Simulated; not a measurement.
# Bands, cutoff and cost in G0W0 for Hf2CO2 (MXene monolayer)

Wanted: a G0W0 gap for Hf2CO2 (MXene monolayer) that is converged in bands and cutoff, or an estimate of the limit.

Program: an electronic-structure code. Level of theory: G0W0 on PBE, plane waves, PAW. Results are calculated unless marked as measured.

### Step 1. The structure

The cell holds 5 atoms: 1 C, 2 Hf and 2 O. Its edges and angles: a = 3.261 Å, b = 3.261 Å, c = 32.500 Å, α = 90.0°, β = 90.0°, γ = 120.0°. Vacuum lies along c.

The structure was relaxed with PBE-D3(BJ). The runs that relaxed it are not among those shown. Spin-orbit coupling is left out unless a step names it. The default PAW set here is soft_2. Its files were made with PBE. The Coulomb interaction is cut off across the vacuum.

### Step 2. 84 empty bands, screening to 25 eV

Now the one-shot GW correction: screening in the RPA, then the self-energy of the levels asked for.

The input, input.yaml:

```yaml
crystal:
  lattice:
    - [3.2607002323, 0.0, 0.0]
    - [-1.6303501162, 2.8238492353, 0.0]
    - [0.0, 0.0, 32.5]
  atoms:
    - { symbol: C, position: [0.0, 0.0, 0.5] }
    - { symbol: Hf, position: [0.3333333333, 0.6666666667, 0.5423406533] }
    - { symbol: Hf, position: [0.6666666667, 0.3333333333, 0.4576593467] }
    - { symbol: O, position: [0.6666666667, 0.3333333333, 0.5712167532] }
    - { symbol: O, position: [0.3333333333, 0.6666666667, 0.4287832468] }
  periodic: [true, true, false]
kpoints:
  mp_grid: { grid: [6, 6, 1] }
hamiltonian:
  xc: pbe
scf:
  occupations: { method: fixed }
gw:
  n_empty_bands: 84
  ecut_chi: 25
  qp_bands: [v2, c2]
  qp_kpoints: band_edges
  screening: { model: contour_deformation }
```

Launch:

```
> dft run input.yaml --threads 4 --pin off --max-ram 17510MiB --backend cpu --events-out ev --progress --plain --runs-dir out
```

Numbers of over 12 decimals in the logs are rounded to 6 here.

Output:

```text
Engine: dft, aarch64-unknown-linux-gnu
Pseudopotentials: kind: paw
Pseudopotential: C, paw, valence charge 4, recommended cutoff 420 eV (normal), C.paw
Pseudopotential: Hf, paw, valence charge 26, recommended cutoff 420 eV (normal), Hf.paw
Pseudopotential: O, paw, valence charge 6, recommended cutoff 420 eV (normal), O.paw
Functional definition: PBE
  parameter kappa = 0.804
  parameter beta = 0.066725
  exchange = pbe_x(kappa = kappa, mu = beta*pi^2/3)
  correlation = pbe_c(beta = beta)
Crystal: 5 atoms, lattice volume = 299.251 Å³
Basis set: ecut = 420 eV, 5941 PW (Γ)
Bands: 41, of which v1, the nominal top of the filled ones, is band 34 counted from 1 (33 counted from 0)
Symmetry: 12 space group operations
Space group: P-3m1 (ITA 164), of the structure as read, at distance tolerance 6.7e-5 Å
k-points: 7 of 36
Non-local potential: C, projectors of the file, l = 0: 2, l = 1: 2, l = 2: 1
Non-local potential: Hf, projectors of the file, l = 0: 3, l = 1: 2, l = 2: 2, l = 3: 3
Non-local potential: O, projectors of the file, l = 0: 2, l = 1: 2, l = 2: 1
PAW form: soft (Blöchl's): semilocal exchange-correlation on the pseudo side does not see the compensation charge
PAW one-centre angular grid: C, 110 points (default); XC on 64 Gauss nodes
PAW one-centre angular grid: Hf, 590 points (default); XC on 64 Gauss nodes
PAW one-centre angular grid: O, 110 points (default); XC on 64 Gauss nodes
Initial density: superposition of atomic densities (neutral atoms: chi_scale 0, normalization atom), corrected by the library's trained network
Initial wavefunctions: pseudopotential atomic-orbital guess
Functional: x = pbe(κ = 0.804, μ = 0.219515), c = pbe(β = 0.066725)
SCF iter   1: F=—  HF=-32834.897621 eV  |F-HF|=—  |Δ(HF+E_count)|=         —  Δρ=2.72e-3  dr2=3.91e-2  ethr=1.77e-3  ⟨swp⟩=6.3  Hψ=1418  notcnv=0  defer=34
preconditioner: auto → Resta (q_TF=auto, 2.131 Å⁻¹)  ε∞=2.0  [insulator: Δε(μ)=1.042 eV  Ē_g=17.548 eV  n_scr=22 (ndim 8)  ℏωp=17.2 eV  f_vac=0.775  ε∞_Penn≈2.0  vacuum switching on, ρ_ref=2.2e-2 e/Å³]
SCF iter   2: F=—  HF=-32834.893916 eV  |F-HF|=—  |Δ(HF+E_count)|=   3.71e-3  Δρ=2.05e-3  dr2=1.54e-2  ethr=5.75e-5  ⟨swp⟩=4.3  Hψ=706  notcnv=0  defer=34
SCF iter   3: F=—  HF=-32834.891693 eV  |F-HF|=—  |Δ(HF+E_count)|=   2.22e-3  Δρ=7.54e-4  dr2=1.73e-3  ethr=2.26e-5  ⟨swp⟩=3.6  Hψ=507  notcnv=0  defer=34
SCF iter   4: F=—  HF=-32834.891968 eV  |F-HF|=—  |Δ(HF+E_count)|=   2.76e-4  Δρ=2.80e-4  dr2=2.01e-4  ethr=2.55e-6  ⟨swp⟩=3.3  Hψ=604  notcnv=0  defer=34
SCF iter   5: F=—  HF=-32834.891991 eV  |F-HF|=—  |Δ(HF+E_count)|=   2.23e-5  Δρ=9.56e-5  dr2=1.62e-5  ethr=2.95e-7  ⟨swp⟩=3.3  Hψ=592  notcnv=0  defer=34
SCF iter   6: F=—  HF=-32834.892002 eV  |F-HF|=—  |Δ(HF+E_count)|=   1.08e-5  Δρ=4.87e-5  dr2=6.92e-6  ethr=2.39e-8  ⟨swp⟩=3.1  Hψ=687  notcnv=0  defer=34
SCF iter   7: F=—  HF=-32834.891998 eV  |F-HF|=—  |Δ(HF+E_count)|=   3.01e-6  Δρ=1.44e-5  dr2=5.24e-7  ethr=1.02e-8  ⟨swp⟩=3.1  Hψ=648  notcnv=0  defer=34
SCF iter   8: F=—  HF=-32834.891999 eV  |F-HF|=—  |Δ(HF+E_count)|=   6.62e-9  Δρ=7.78e-6  dr2=1.63e-7  ethr=1.47e-10  ⟨swp⟩=20.9  Hψ=1702  notcnv=0
SCF iter   9: F=-32834.891998 eV  HF=-32834.891998 eV  |F-HF|=2.18e-10  |Δ(HF+E_count)|=   3.51e-8  Δρ=1.23e-6  dr2=3.03e-9  ethr=1.47e-10  ⟨swp⟩=5.0  Hψ=823  notcnv=0
SCF 1 converged in 9 iterations: F = -32834.891998 eV  dr2 = 3.03e-9
  greatest PAW one-centre occupation: 0.999 electrons in one spin orbital (limit 2), on the Hf atom at site 2 (counted from 0), in its partial waves of l = 0
NSCF: frozen V_eff on 7 k-points
G₀W₀ screening: q 1/7
[... further progress lines ...]
SCF converged after 9 iterations
Free energy (F): -32834.891998 eV
Harris-Foulkes:  -32834.891998 eV  (|F-HF|=2.18e-10)
Internal energy: -32834.891998 eV  (E = F + TS)
E sigma→0 (E₀):  -32834.891998 eV
Fermi energy:    -5.351290 eV
--- Per-component energies (eV) ---
  E_band       = -1461.345053
  E_kinetic    = 1282.419608
  E_local      = -296228.696708  (includes V_loc(G=0)·N_el)
  E_nonlocal   = -2364.012330
  E_hartree    = 146930.170715
  E_xc         = -796.218237
  E_vxc        = -780.943811  (∫ρ·V_xc dr)
  E_paw        = -14270.029664  (= ΣΔE_a)
  E_vpaw       = 2769.546190  (= ΣTr[D̂ρ^β])
  E_aug_tail   = 0.004902  (compensation charges beyond the density's cutoff)
  E_ewald      = 132611.469716
  E_smearing   = -0.000000  (= −TS)
  E_closure    = -0.000000  (closes the sum)
  Σ components = -32834.891998   (vs F -32834.891998, Δ=0.00e0)
--- Band table (eV; the first three rows and the last of 7) ---
  k-point 0: bands = [... 30 lower, -9.6308, -6.7475, -5.3513, -5.3513, -3.0969, -3.0969, -2.7539, -1.4257 (-1.4257°), ... 3 higher]
  k-point 1: bands = [... 30 lower, -9.2638, -7.0515, -6.3809, -6.0601, -3.5519, -2.2018, -2.1857, -1.3307 (-1.3307°), ... 3 higher]
  k-point 2: bands = [... 30 lower, -9.3768, -8.0609, -6.8118, -6.5299, -4.1402, -1.7362, -1.1183, -0.8563, ... 3 higher]
  k-point 6: bands = [... 30 lower, -9.2431, -7.8409, -7.8014, -7.8014, -2.7583, -1.7569, -1.7569, -0.8313, ... 3 higher]
  ° read free of the cell's end (the report's vacuum.weakly_bound_levels)
--- G₀W₀: contour deformation, 7 samples at zero and on the imaginary axis and 2 off it, 36 q-points, 84 empty bands' worth ---
  eigenvalues of the whole cell's RPA ε∞ on this k-mesh (on a slab, of 1 + 4πα/V) = 1.1661, 3.5342, 3.5342; static W/v taken at q = 0 is 0.487874
  gw.qp_kpoints: band_edges: 6 of 7 stored k-points solved, in 1 pass; an edge of the gap read off the rows below is read off those points alone
    valence top: of the k-points left out ik 5 came nearest to being solved in a further pass, in band 34 (counted from 1, as in the quasiparticle table): it holds the edge there only if its correction is more favourable than any solved in that band by at least 1.747 eV; those differ by 0.426 eV
    conduction bottom: of the k-points left out ik 5 came nearest to being solved in a further pass, in band 35 (counted from 1, as in the quasiparticle table): it holds the edge there only if its correction is more favourable than any solved in that band by at least 0.958 eV; those differ by 0.302 eV
    ik  band        ε_KS         Σx   Σc(E_QP)       V_xc       Z   E_QP_lin       E_QP  E_QP is
     0    33     -5.3513   -19.8668     2.3913   -17.7402  0.7588    -5.0883    -5.0866  root
     0    34     -5.3513   -19.8668     2.3913   -17.7402  0.7588    -5.0883    -5.0866  root
     0    35     -3.0969   -11.6397    -3.9364   -16.8666  0.7630    -1.7325    -1.8064  root
     0    36     -3.0969   -11.6397    -3.9364   -16.8666  0.7630    -1.7325    -1.8064  root
     1    33     -6.3809   -21.5550     3.1580   -18.3189  0.7486    -6.4591    -6.4589  root
     1    34     -6.0601   -18.9134     2.2916   -16.8672  0.7543    -5.8162    -5.8147  root
     1    35     -3.5519   -11.8859    -3.5532   -16.5839  0.7651    -2.3548    -2.4070  root
     1    36     -2.2018   -12.1398    -4.1451   -17.6083  0.7503    -0.7881    -0.8784  root
     2    33     -6.8118   -20.7893     3.1489   -17.6323  0.7441    -6.8200    -6.8200  root
     2    34     -6.5299   -19.0545     2.6043   -16.6546  0.7494    -6.3266    -6.3255  root
     2    35     -4.1402   -12.5926    -3.0548   -16.6823  0.7661    -3.0671    -3.1053  root
     2    36     -1.7362   -11.0971    -4.4460   -16.8436  0.7441    -0.3672    -0.4357  root
     3    33     -6.8517   -21.0628     3.2865   -17.7503  0.7430    -6.8778    -6.8778  root
     3    34     -6.4982   -19.6061     2.7723   -17.0070  0.7491    -6.3257    -6.3249  root
     3    35     -4.3905   -12.8516    -2.8730   -16.7133  0.7665    -3.3686    -3.4018  root
     3    36     -1.8264   -11.2327    -4.4554   -16.9816  0.7409    -0.4693    -0.5330  root
     4    33     -7.1015   -18.5312     2.5474   -16.1507  0.7395    -6.9353    -6.9347  root
     4    34     -6.6066   -21.3860     3.2397   -18.1160  0.7459    -6.6370    -6.6369  root
     4    35     -3.3784   -11.8715    -3.6374   -16.6980  0.7621    -2.1303    -2.1892  root
     4    36     -2.2686   -12.5137    -3.7363   -17.4913  0.7470    -0.9538    -1.0273  root
     6    33     -7.8014   -21.9099     3.7546   -17.9943  0.7253    -7.9631    -7.9623  root
     6    34     -7.8014   -21.9099     3.7546   -17.9943  0.7253    -7.9631    -7.9623  root
     6    35     -2.7583   -12.0454    -4.0598   -17.3525  0.7561    -1.4373    -1.5110  root
     6    36     -1.7569   -10.8629    -4.4021   -16.5512  0.7460    -0.3862    -0.4707  root
```

The job ended after 17 s (4 threads of Arm Neoverse V2, shared host; peak memory 0.76 GiB).

This step gave:

```yaml
bands_summed: 118
plane_waves_in_the_screening_matrix: 105
q_points_in_the_mesh: 36
g0w0_gap_on_the_mesh: 1.685 eV
k_of_the_valence_top: 0, 0, 0
k_of_the_conduction_bottom: 0, -0.5, 0
starting_gap_on_the_mesh: 0.9608 eV
z_at_the_valence_top: 0.7588
z_at_the_conduction_bottom: 0.7665
least_direct_g0w0_gap_on_the_computed_points: 2.923 eV
```

The gap on the mesh goes from 0.96 eV to 1.68 eV, a correction of +0.72 eV. Between the two edge states, bare exchange in place of the xc potential would open the gap by 5.99 eV, and correlation takes back 5.26 eV.

### Step 3. 205 empty bands, screening to 45 eV

Another rung: the empty bands reach about as high as the screening cutoff, so the two stay in balance.

Changes to input.yaml since step 2:

```diff
@@ -18,5 +18,6 @@
   occupations: { method: fixed }
+  convergence: { dr2_threshold: 1.0e-10 }
 gw:
-  n_empty_bands: 84
-  ecut_chi: 25
+  n_empty_bands: 205
+  ecut_chi: 45.0
   qp_bands: [v2, c2]
```

Output:

```text
[...]
Crystal: 5 atoms, lattice volume = 299.251 Å³
Basis set: ecut = 420 eV, 5941 PW (Γ)
Bands: 41, of which v1, the nominal top of the filled ones, is band 34 counted from 1 (33 counted from 0)
[... 1 set-up line as in the run before ...]
[...]
k-points: 7 of 36
[...]
SCF iter   1: F=—  HF=-32834.897621 eV  |F-HF|=—  |Δ(HF+E_count)|=         —  Δρ=2.72e-3  dr2=3.91e-2  ethr=1.77e-3  ⟨swp⟩=6.3  Hψ=1418  notcnv=0  defer=34
[...]
SCF iter  12: F=-32834.891998 eV  HF=-32834.891998 eV  |F-HF|=2.91e-11  |Δ(HF+E_count)|=  1.46e-10  Δρ=9.49e-8  dr2=3.21e-11  ethr=1.00e-12  ⟨swp⟩=3.0  Hψ=884  notcnv=0
SCF 1 converged in 12 iterations: F = -32834.891998 eV  dr2 = 3.21e-11
[...]
NSCF: frozen V_eff on 7 k-points
G₀W₀ screening: q 1/7
[... further progress lines ...]
SCF converged after 12 iterations
Free energy (F): -32834.891998 eV
[...]
Internal energy: -32834.891998 eV  (E = F + TS)
E sigma→0 (E₀):  -32834.891998 eV
Fermi energy:    -5.351278 eV
[...]
--- Band table (eV; the first three rows and the last of 7) ---
  k-point 0: bands = [... 30 lower, -9.6308, -6.7475, -5.3513, -5.3513, -3.0969, -3.0969, -2.7539, -1.4257 (-1.4257°), ... 3 higher]
  k-point 1: bands = [... 30 lower, -9.2638, -7.0515, -6.3809, -6.0600, -3.5518, -2.2018, -2.1857, -1.3307 (-1.3306°), ... 3 higher]
  k-point 2: bands = [... 30 lower, -9.3768, -8.0609, -6.8118, -6.5298, -4.1402, -1.7362, -1.1183, -0.8563, ... 3 higher]
  k-point 6: bands = [... 30 lower, -9.2431, -7.8409, -7.8014, -7.8014, -2.7582, -1.7569, -1.7569, -0.8313, ... 3 higher]
  ° read free of the cell's end (the report's vacuum.weakly_bound_levels)
[...]
bands read: the sum over 239 bands ends inside a degenerate multiplet in 1 slot, whose members it reads at an even weight; the widest, k=0: bands 239 to 240 (counted from 1) at 1/2 each
[...]
0    33     -5.3513   -19.8668     2.1943   -17.7402  0.7453    -5.2837    -5.2835  root
     0    34     -5.3513   -19.8668     2.1943   -17.7402  0.7453    -5.2837    -5.2835  root
     0    35     -3.0969   -11.6397    -4.2346   -16.8665  0.7571    -2.0660    -2.1046  root
     0    36     -3.0969   -11.6397    -4.2346   -16.8665  0.7571    -2.0660    -2.1046  root
     1    33     -6.3809   -21.5550     3.0937   -18.3188  0.7350    -6.5239    -6.5233  root
     1    34     -6.0600   -18.9134     2.0501   -16.8672  0.7428    -6.0562    -6.0562  root
     1    35     -3.5518   -11.8859    -3.7930   -16.5839  0.7580    -2.6174    -2.6468  root
     1    36     -2.2018   -12.1398    -4.4240   -17.6083  0.7434    -1.1085    -1.1573  root
[...]
6    33     -7.8014   -21.9098     3.7128   -17.9943  0.7123    -8.0057    -8.0042  root
     6    34     -7.8014   -21.9098     3.7128   -17.9943  0.7123    -8.0057    -8.0042  root
     6    35     -2.7582   -12.0454    -4.2824   -17.3525  0.7489    -1.6883    -1.7336  root
     6    36     -1.7569   -10.8629    -4.6947   -16.5512  0.7404    -0.7194    -0.7632  root
```

The job ended after 38 s (4 threads; peak memory 1.3 GiB; 2.5 min of CPU time).

This step gave:

```yaml
bands_summed: 239
plane_waves_in_the_screening_matrix: 197
q_points_in_the_mesh: 36
g0w0_gap_on_the_mesh: 1.726 eV
k_of_the_valence_top: 0, 0, 0
k_of_the_conduction_bottom: 0, -0.5, 0
starting_gap_on_the_mesh: 0.9608 eV
z_at_the_valence_top: 0.7453
z_at_the_conduction_bottom: 0.7575
least_direct_g0w0_gap_on_the_computed_points: 2.996 eV
```

Against the run with 6×6×1 mesh, 84 empty bands, screening to 25 eV, the gap moves by +0.04 eV.

### Step 4. Side by side

Times are wall times on 4 threads of Arm Neoverse V2, shared host, good to a factor of about two.

| mesh | files | frequency | bands summed | cutoff (eV) | start (eV) | G0W0 (eV) | time | host memory (GiB) |
| --- | --- | --- | --- | --- | --- | --- | --- | --- |
| 6×6×1 | default PAW | contour deformation | 118 | 25 | 0.961 | 1.685 | 17 s | 0.76 |
| 6×6×1 | default PAW | contour deformation | 239 | 45 | 0.961 | 1.726 | 38 s | 1.3 |

How the two edges are built up, in eV (the quasiparticle level is the starting level plus Σx plus Σc less Vxc):

| run | edge | start | Σx | Σc | Vxc | Z | QP |
| --- | --- | --- | --- | --- | --- | --- | --- |
| 118 bands | valence top | -5.35 | -19.87 | 2.39 | -17.74 | 0.76 | -5.09 |
| 118 bands | conduction bottom | -4.39 | -12.85 | -2.87 | -16.71 | 0.77 | -3.40 |
| 239 bands | valence top | -5.35 | -19.87 | 2.19 | -17.74 | 0.75 | -5.28 |
| 239 bands | conduction bottom | -4.39 | -12.85 | -3.03 | -16.71 | 0.76 | -3.56 |

### Step 5. Results

| Item | Value |
| --- | --- |
| 118 bands, 25 eV | 1.685 eV |
| 239 bands, 45 eV | 1.726 eV |
| estimated limit in bands and cutoff | 1.77 eV |
| mesh and start | 6×6×1, PBE |

In words: A line in one over the bands through the two rungs gives 1.77 eV, +0.04 eV from the top rung; with two points alone it is an unchecked estimate. The rungs stand 0.08 eV (118 bands) and 0.04 eV (239 bands) from it. From 118 to 239 bands the gap moves by +0.04 eV while the time grows 2.2-fold. Σc changes by −0.20 eV at the valence top and −0.16 eV at the conduction bottom, so the levels themselves move more than the gap between them. The mesh in the plane is coarse for a sheet; gap and any exciton binding can still move on denser ones. The many-body steps are scalar-relativistic: spin-orbit coupling is not in them.

[Paths, hosts, dates, memory and timing lines, banners, echoed tables and standing remarks are left out of the program output.]

[Logs are printed without paths, hosts, clocks, repeated set-up lines and the standing remarks that a program may print on its own settings, such as how far it seeks lower states.]

[Runs of the session that timed out or met a known fault of the program may be left out.]

[Cells called generated may have been cut or substituted from an entry of the Crystallography Open Database or the Materials Project.]

[Hosts, paths, dates, database ids (printed as entryN), source tags and the programs' standing remarks are cut or masked in the printed files.]
